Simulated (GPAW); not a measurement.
# wurtzite (AlN)₁₋ₓ(InN)ₓ at x = 0.75: the N K absorption edge, part 2 of 3

Aim: the N K edge in wurtzite (AlN)₁₋ₓ(InN)ₓ at x = 0.75, one member of a composition series.

GPAW 26.7.0; X-ray absorption from dipole matrix elements to empty bands, plane-wave PAW LDA.

So far. Step 3 (Ground state of the crystal): The mesh shows a gap of 0.42 eV. The excited electron is kept all the same, so that all members of the series, with or without a gap, are treated alike.

**5. Spectrum with XCH, N atom 4**

The holes are 5.5 Å apart. In GPAW the data set carries the hole's charge, so charge=0 means a charged cell and charge=-1 a neutral one. The excited electron is kept in the cell, where it fills the lowest empty states and screens the hole. After the field has converged, empty bands are computed with the density fixed and the dipole matrix elements are summed.

The absorber has 1 Al at 1.90 Å, 1 In at 2.15 Å and 2 In at 2.15 Å (distorted tetrahedral).

File xas.py:

```python
import numpy as np
from ase import Atoms
from ase.parallel import parprint, paropen
from gpaw import GPAW, PW, FermiDirac, Mixer, MixerDif, setup_paths
from gpaw.test import gen
setup_paths.insert(0, '.')
gen('N', name='fch1s', xcname='LDA', corehole=(1, 0, 1), write_xml=True)
from gpaw.mpi import world
world.barrier()

atoms = Atoms('InNAlNInNInNInNInNAlNInN',
    cell=[[6.8735, 0, 0],
     [0, 5.952626, 0],
     [0, 0, 5.52275]],
    scaled_positions=[[0.9911819, 0.0121848, 0.9994697],
     [0.9749285, 0.3481417, 0.1509815],
     [0.9933664, 0.3370591, 0.5005413],
     [0.9961487, 0.0336155, 0.6089845],
     [0.2419932, 0.4956537, 0.0015376],
     [0.2464296, 0.8394242, 0.1128615],
     [0.2417179, 0.8349289, 0.5011395],
     [0.2277493, 0.4840371, 0.6067343],
     [0.5073352, 0.9987194, 0.0011042],
     [0.5215434, 0.3495631, 0.106653],
     [0.5072423, 0.3382432, 0.5014578],
     [0.5025361, 0.9945408, 0.6128598],
     [0.7559064, 0.4966589, 0.000458],
     [0.7528413, 0.8000911, 0.1090771],
     [0.7578432, 0.8215481, 0.4994416],
     [0.7742788, 0.4855356, 0.6509771]],
    pbc=True)
atoms.calc = calc = GPAW(legacy_gpaw=True, mode=PW(500, force_complex_dtype=True), xc='LDA', setups={3: 'fch1s'},
    kpts={'size': (3, 3, 3), 'gamma': True}, occupations=FermiDirac(0.04),
    charge=-1, mixer=Mixer(0.1, 5, 50), maxiter=150,
    convergence={'density': 0.0001, 'eigenstates': 1e-6}, txt='scf.txt')
energy = atoms.get_potential_energy() + calc.get_reference_energy()
ef = calc.get_fermi_level()
out = dict(energy=energy, fermi=ef, forces=atoms.get_forces().tolist())
parprint(f'all-electron energy {energy:.4f} eV, Fermi level {ef:.4f} eV')
ev = np.array([[calc.get_eigenvalues(k, s) for k in range(len(calc.get_ibz_k_points()))] for s in range(calc.get_number_of_spins())])
out['homo'], out['lumo'], out['counts'] = ev[ev < ef].max(), ev[ev > ef].min(), sorted(set((ev < ef).sum((0, 2)).tolist()))
out['filled'] = (ev[:, 0] < ef).sum(1).tolist()

from ase.units import Ha
from gpaw.xas import dipole_matrix_elements
nb = int(calc.get_number_of_electrons() / 2) + 117
top, nb = nb, nb + 8 + nb // 12
nscf = calc.fixed_density(kpts={'size': (4, 4, 4), 'gamma': True}, nbands=nb,
    convergence={'bands': top, 'eigenstates': 5e-3}, maxiter=60, txt='nscf.txt')
cell = atoms.cell.array
ops = [cell.T @ U.T @ np.linalg.inv(cell.T) for U in nscf.wfs.kd.symmetry.op_scc]
filled = [62]  # bands filled in the ground state, by spin
E = np.arange(-6, 30, 0.1)
fwhm = np.interp(E, [4, 25], [0.9, 3.5])
Y, X, zero, highest = 0, 0, 1e9, 1e9
for spin in range(nscf.get_number_of_spins()):
    wfs = nscf.wfs
    mine = wfs.bd.get_slice()  # this rank's bands
    A = dipole_matrix_elements(wfs.setups[3])
    eps = np.zeros((wfs.kd.nibzkpts, nb))
    d = np.zeros((3, A.shape[1], wfs.kd.nibzkpts, nb), complex)
    for kpt in wfs.kpt_u:
        if kpt.s == spin and 3 in kpt.P_ani:
            eps[kpt.k, mine] = kpt.eps_n * Ha
            d[:, :, kpt.k, mine] = (kpt.weight * wfs.nspins / 2) ** 0.5 * np.inner(A, kpt.P_ani[3])
    world.sum(eps)
    world.sum(d)
    T = np.einsum('amkn,bmkn->abkn', d, d.conj()).real
    T = sum(np.einsum('ai,ijkn,bj->abkn', R, T, R) for R in ops) / len(ops)
    empty = np.ones_like(eps, bool) & (np.arange(nb) >= filled[spin])
    zero, highest = min(zero, eps[empty].min()), min(highest, eps[:, top - 1].min())
    lines = [(eps, T, empty)] if spin == 0 else lines + [(eps, T, empty)]
for eps, T, empty in lines:
    f = np.einsum('aakn->akn', T).reshape(3, -1)
    x = eps.ravel() - zero
    w = np.interp(x, E, fwhm) / 2.35482
    g = np.exp(-0.5 * ((E[:, None] - x) / w) ** 2) / (w * (2 * np.pi) ** 0.5)
    Y = Y + (f * empty.ravel()) @ g.T
    X = X + (f * ~empty.ravel()) @ g.T
out.update(E=E.round(2).tolist(), xas=Y.tolist(), xes=X.tolist(), zero=zero, valid=highest - zero, nk=len(eps), nb=nb)
for i in range(0, len(E), 10):
    parprint(f'{E[i]:7.2f}', *(f'{v:10.3e}' for v in Y[:, i]))
import json
with paropen('out.json', 'w') as f:
    json.dump(out, f)
```

Command:

```sh
OMP_NUM_THREADS=1 mpirun -n 4 gpaw python xas.py
```

Numbers of over 12 decimals in the logs are rounded to 6 here.

What it wrote:

```text
Input parameters:
  charge: -1
  convergence: {density: 0.0001,
                eigenstates: 1e-06}
  kpts: {gamma: True,
         size: (3, 3, 3)}
  maxiter: 150
  mixer: {backend: pulay,
          beta: 0.1,
          method: separate,
          nmaxold: 5,
          weight: 50}
  mode: {ecut: 500.0,
         force_complex_dtype: True,
         name: pw}
  occupations: {fixmagmom: False,
                name: fermi-dirac,
                width: 0.04}
  setups: {3: fch1s}

Initialize ...

[... PAW data sets ...]

Reference energy: -983512.840445  # eV

Spin-paired calculation

[... convergence settings ...]
Symmetries present (total): 1
  [... symmetry matrices ...]

27 k-points: 3 x 3 x 3 Monkhorst-Pack grid
14 k-points in the irreducible part of the Brillouin zone
       k-points in crystal coordinates                weights
   0:     0.00000000    0.00000000    0.00000000          1/27
   1:     0.00000000    0.00000000    0.33333333          2/27
   2:     0.00000000    0.33333333   -0.33333333          2/27
   3:     0.00000000    0.33333333    0.00000000          2/27
   4:     0.00000000    0.33333333    0.33333333          2/27
   5:     0.33333333   -0.33333333   -0.33333333          2/27
   6:     0.33333333   -0.33333333    0.00000000          2/27
   7:     0.33333333   -0.33333333    0.33333333          2/27
   8:     0.33333333    0.00000000   -0.33333333          2/27
   9:     0.33333333    0.00000000    0.00000000          2/27
          ...
  13:     0.33333333    0.33333333    0.33333333          2/27

Wave functions: Plane wave expansion
  Cutoff energy: 500.000 eV
  Number of coefficients (min, max): 5697, 5750
  Pulay-stress correction: 0.000000 eV/Ang^3 (de/decut=0.000000)
  Using FFTW library
  Wavefunction extrapolation:
    Improved wavefunction reuse through dual PAW basis

Occupation numbers: Fermi-Dirac:
  width: 0.0400  # eV

Eigensolver
   Davidson(niter=2)

Densities:
  Coarse grid: 36*32*30 grid
  Fine grid: 72*64*60 grid
  Total Charge: 0.000000

Density mixing:
  Method: separate
  Backend: pulay
  Linear mixing parameter: 0.1
  old densities: 5
  Width of damping distribution: 1.1
  Damping of long wavelength oscillations: 50

[... Hamiltonian set-up ...]
Number of atoms: 16
Number of atomic orbitals: 94
Number of bands in calculation: 79
Number of valence electrons: 125
Bands to converge: occupied

... initialized

Initializing position-dependent things.

Density initialized from atomic densities
Creating initial wave functions:
  79 bands from LCAO basis set

Positions:
   0 In     6.812889    0.072532    5.519821    ( 0.0000,  0.0000,  0.0000)
   1 N      6.701171    2.072357    0.833833    ( 0.0000,  0.0000,  0.0000)
   2 Al     6.827904    2.006387    2.764364    ( 0.0000,  0.0000,  0.0000)
   3 N      6.847028    0.200100    3.363269    ( 0.0000,  0.0000,  0.0000)
   4 In     1.663340    2.950441    0.008492    ( 0.0000,  0.0000,  0.0000)
   5 N      1.693834    4.996778    0.623306    ( 0.0000,  0.0000,  0.0000)
   6 In     1.661448    4.970019    2.767668    ( 0.0000,  0.0000,  0.0000)
[...]
13 N      5.174655    4.762643    0.602406    ( 0.0000,  0.0000,  0.0000)
  14 In     5.209035    4.890369    2.758291    ( 0.0000,  0.0000,  0.0000)
  15 N      5.322005    2.890212    3.595184    ( 0.0000,  0.0000,  0.0000)

Unit cell:
           periodic     x           y           z      points  spacing
  1. axis:    yes    6.873500    0.000000    0.000000    36     0.1909
  2. axis:    yes    0.000000    5.952626    0.000000    32     0.1860
  3. axis:    yes    0.000000    0.000000    5.522750    30     0.1841

  Lengths:   6.873500   5.952626   5.522750
  Angles:   90.000000  90.000000  90.000000

Effective grid spacing dv^(1/3) = 0.1870

iter:   1  -141.067871
iter:   2  -130.505210   -1.00  -0.87
iter:   3  -119.499846   -0.44  -0.98
iter:   4  -119.407299   -1.97  -1.34
iter:   5  -119.194263   -1.98  -1.38
iter:   6  -118.980197   -1.59  -1.78
iter:   7  -118.838247   -2.47  -2.01
iter:   8  -118.828287   -3.30  -2.46
iter:   9  -118.822626c  -3.88  -2.53
iter:  10  -118.822493c  -4.03  -2.95
iter:  11  -118.821710c  -4.81  -3.10
iter:  12  -118.821711c  -5.84  -3.46
iter:  13  -118.821668c  -5.61  -3.53
iter:  14  -118.821665c  -6.66c -4.02c

Converged after 14 iterations.

Dipole moment: (14.647878, -3.697830, -6.534227) |e|*Ang

Energy contributions relative to reference atoms: (reference = -983512.840445)

Kinetic:       +165.523648
Potential:     -148.658073
External:        +0.000000
XC:            -135.237971
Entropy (-ST):   -0.014825
Local:           -0.441856
SIC:             +0.000000
--------------------------
Free energy:   -118.829077
Extrapolated:  -118.821665

Showing only first 2 kpts
 Kpt  Band  Eigenvalues  Occupancy
  0    60      5.99209    2.00000
  0    61      6.08130    2.00000
  0    62      6.44147    2.00000
  0    63      9.14784    0.00000

  1    60      5.84639    2.00000
  1    61      5.95850    2.00000
  1    62      8.03031    2.00000
[...]
Fermi level: 8.60101

No gap
No difference between direct/indirect transitions

Forces in eV/Ang:
  0 In    0.00558   -0.12258    0.92593
  1 N    -0.08150   -0.29528    0.20444
  2 Al    0.00680    0.74895   -0.10134
  3 N    -0.01576    1.23320   -0.32357
  4 In    0.19547   -0.08075    0.00838
  5 N    -0.24652    0.21027   -0.04133
  6 In    0.85297   -0.70033   -0.34960
[...]
13 N     0.24280    0.09624   -0.12602
 14 In   -0.83370   -0.68588   -0.30083
 15 N     0.43245   -0.34226    0.08750
Scalar-relativistic atomic LDA calculation for N (Nitrogen, Z=7)
Core hole in 1s state (1s occupation: 1.0)
300 radial gridpoints.
|------------------------------------------------|
|------------------------------------------------|
[... the atom generator's iteration count ...]

Energy contributions:
-------------------------
Kinetic:      +38.530757
XC:            -4.452581
Potential:    -72.816894
-------------------------
Total:        -38.738717

state      eigenvalue         ekin         rmax
-----------------------------------------------
1s^1.0 :   -16.643762    23.347388        0.145
2s^2.0 :    -1.332146     3.154276        0.915
2p^3.0 :    -0.925852     2.958273        0.782
-----------------------------------------------
(units: Bohr and Hartree)

Generating PAW setup
Kinetic energy of the core from tauc = 23.362075
Cutoffs:
rc(s)=1.140
rc(p)=1.000
rc(d)=1.090
rc(vbar)=1.120
rc(comp)=1.090
rc(nct)=1.140

Kinetic energy of the core states: 23.347388
Charge: 1.0
Core electrons: 1.0
Valence electrons: 5.0
Pseudo-core charge: 0.003881
Shape function alpha=8.417
Pseudo-electron charge 4.904142
state    eigenvalue         norm
--------------------------------
2s(2) :    -1.332146     1.098259
*s    :    -0.332146
2p(3) :    -0.925852     0.901248
*p    :     0.074148
*d    :     0.000000
--------------------------------

Diagonalizing with gridspacing h=0.050

state   all-electron     PAW
-------------------------------
2s:      -1.332146    -1.333594
2p:      -0.925852    -0.929974
*d:                   -0.063788
*f:                   -0.013854
-------------------------------
all-electron energy -983631.6621 eV, Fermi level 8.6010 eV
[...]
27.00  9.105e-05  1.114e-04  9.286e-05
  28.00  8.462e-05  1.032e-04  8.596e-05
  29.00  7.944e-05  8.987e-05  8.383e-05
```

The job ended after 4 min (4 MPI ranks of Arm Neoverse V1, shared host; peak memory 0.62 GiB).

The N K spectrum, N atom 4, excited-electron core hole (neutral cell) (energy from the bottom of the conduction band, which holds the excited electron; intensity scaled to a mean of 1 over the first 20 eV):

```
E (eV)  isotropic  ε ∥ x  ε ∥ y  ε ∥ z
 -2.00       0.00   0.00   0.00   0.00
 -1.25       0.00   0.00   0.00   0.00
 -0.50       0.00   0.00   0.00   0.00
  0.25       0.01   0.01   0.01   0.00
  1.00       0.10   0.11   0.14   0.05
  1.75       0.34   0.36   0.44   0.22
  2.50       0.95   0.84   1.09   0.92
  3.25       1.70   1.53   1.51   2.05
  4.00       1.86   2.22   1.04   2.32
  4.75       2.03   2.65   0.94   2.50
  5.50       2.14   2.97   1.28   2.18
  6.25       1.83   1.82   1.69   1.99
  7.00       1.62   1.16   2.03   1.66
  7.75       1.67   1.15   2.27   1.57
  8.50       1.57   1.16   2.18   1.38
  9.25       1.30   1.27   1.62   1.02
 10.00       1.06   1.25   1.25   0.69
 10.75       0.91   1.04   1.16   0.54
 11.50       0.79   0.86   0.96   0.55
 12.25       0.69   0.73   0.68   0.67
 13.00       0.61   0.59   0.49   0.76
 13.75       0.51   0.45   0.38   0.71
 14.50       0.46   0.37   0.37   0.63
 15.25       0.46   0.38   0.43   0.58
 16.00       0.51   0.42   0.53   0.60
 16.75       0.59   0.48   0.62   0.67
 17.50       0.67   0.57   0.70   0.74
 18.25       0.73   0.66   0.79   0.74
 19.00       0.78   0.73   0.92   0.68
 19.75       0.83   0.79   1.09   0.62
 20.50       0.91   0.87   1.23   0.62
 21.25       0.98   0.95   1.31   0.70
 22.00       1.04   0.99   1.31   0.83
 22.75       1.07   0.99   1.24   0.98
 23.50       1.06   0.96   1.15   1.08
 24.25       1.02   0.91   1.05   1.09
 25.00       0.97   0.87   1.00   1.04
 25.75       0.92   0.84   0.98   0.94
 26.50       0.87   0.81   0.97   0.85
 27.25       0.83   0.77   0.94   0.78
 28.00       0.78   0.73   0.88   0.74
 28.75       0.74   0.69   0.80   0.72
```

Main maxima below 24 eV (height): 5.5 eV (2.14), 7.9 eV (1.67) and 22.9 eV (1.07). A K edge sees empty p states on the absorber.

The total-energy difference is 401.39 eV. One term is added: -7.76 eV, since the hole is spin-paired here and a spin-polarised one costs that much less in the free atom (computed apart). The photon energy is then 393.63 eV. The functional leaves an error in such absolute values: in the free atom LDA prices this hole 3.5 eV below PBE (computed apart), and PBE is itself good to a few eV.

**6. Cell without a hole, the energy reference**

The absorbing element, whose data set is made anew, changes for the next run, so it gets a reference energy of its own.

File scf.py:

```python
import numpy as np
from ase import Atoms
from ase.parallel import parprint, paropen
from gpaw import GPAW, PW, FermiDirac, Mixer, MixerDif, setup_paths
from gpaw.test import gen
setup_paths.insert(0, '.')
gen('Al', name='nch1s', xcname='LDA', corehole=(1, 0, 0), write_xml=True)
from gpaw.mpi import world
world.barrier()

atoms = Atoms('InNAlNInNInNInNInNAlNInN',
    cell=[[6.8735, 0, 0],
     [0, 5.952626, 0],
     [0, 0, 5.52275]],
    scaled_positions=[[0.9911819, 0.0121848, 0.9994697],
     [0.9749285, 0.3481417, 0.1509815],
     [0.9933664, 0.3370591, 0.5005413],
     [0.9961487, 0.0336155, 0.6089845],
     [0.2419932, 0.4956537, 0.0015376],
     [0.2464296, 0.8394242, 0.1128615],
     [0.2417179, 0.8349289, 0.5011395],
     [0.2277493, 0.4840371, 0.6067343],
     [0.5073352, 0.9987194, 0.0011042],
     [0.5215434, 0.3495631, 0.106653],
     [0.5072423, 0.3382432, 0.5014578],
     [0.5025361, 0.9945408, 0.6128598],
     [0.7559064, 0.4966589, 0.000458],
     [0.7528413, 0.8000911, 0.1090771],
     [0.7578432, 0.8215481, 0.4994416],
     [0.7742788, 0.4855356, 0.6509771]],
    pbc=True)
atoms.calc = calc = GPAW(legacy_gpaw=True, mode=PW(500, force_complex_dtype=True), xc='LDA', setups={2: 'nch1s'},
    kpts={'size': (3, 3, 3), 'gamma': True}, occupations=FermiDirac(0.02),
    charge=0, mixer=Mixer(0.1, 5, 50), maxiter=150,
    convergence={'density': 0.0001, 'eigenstates': 1e-6}, txt='scf.txt')
energy = atoms.get_potential_energy() + calc.get_reference_energy()
ef = calc.get_fermi_level()
out = dict(energy=energy, fermi=ef, forces=atoms.get_forces().tolist())
parprint(f'all-electron energy {energy:.4f} eV, Fermi level {ef:.4f} eV')
ev = np.array([[calc.get_eigenvalues(k, s) for k in range(len(calc.get_ibz_k_points()))] for s in range(calc.get_number_of_spins())])
out['homo'], out['lumo'], out['counts'] = ev[ev < ef].max(), ev[ev > ef].min(), sorted(set((ev < ef).sum((0, 2)).tolist()))
out['filled'] = (ev[:, 0] < ef).sum(1).tolist()
import json
with paropen('out.json', 'w') as f:
    json.dump(out, f)
```

Command:

```sh
OMP_NUM_THREADS=1 mpirun -n 4 gpaw python scf.py
```

What it wrote:

```text
Input parameters:
  convergence: {density: 0.0001,
                eigenstates: 1e-06}
  kpts: {gamma: True,
         size: (3, 3, 3)}
  maxiter: 150
  mixer: {backend: pulay,
          beta: 0.1,
          method: separate,
          nmaxold: 5,
          weight: 50}
  mode: {ecut: 500.0,
         force_complex_dtype: True,
         name: pw}
  occupations: {fixmagmom: False,
                name: fermi-dirac,
[...]
3s(2) :    -0.287726     1.053448
*s    :     0.712274
3p(1) :    -0.102289     0.999482
*p    :     0.897711
*d    :     0.000000
--------------------------------

Diagonalizing with gridspacing h=0.050

state   all-electron     PAW
-------------------------------
3s:      -0.287726    -0.287811
3p:      -0.102289    -0.102345
*d:                    0.027274
*f:                    0.064816
-------------------------------
all-electron energy -984033.0509 eV, Fermi level 6.4518 eV
[key lines of the parts left out:]
Converged after 16 iterations.
Dipole moment: (14.332347, -2.948759, -6.595596) |e|*Ang
Free energy:   -103.470202
Fermi level: 6.45176
```

The job ended after 57 s (4 MPI ranks; peak memory 0.32 GiB; 3.8 min of CPU time).

Reference energy: -984033.051 eV with the cores included.

(Continued in part 3 of 3.)

[Banner, clock and machine lines of the logs are left out without a mark of their own.]

[Logs are printed without paths, hosts, clocks, repeated set-up lines and the standing remarks that a program may print on its own settings, such as how far it seeks lower states.]

[Hosts, paths, dates, database ids (printed as entryN), source tags and the programs' standing remarks are cut or masked in the printed files.]

[Lists of maxima count a maximum above −3 eV only where it reaches 4 % of the highest in the window and stands out from its surroundings by 2 % of it (1.5 % where it reaches 55 %); shoulders and weaker maxima are passed over, and of the rest the first, up to two pre-edge ones and the few strongest are named.]
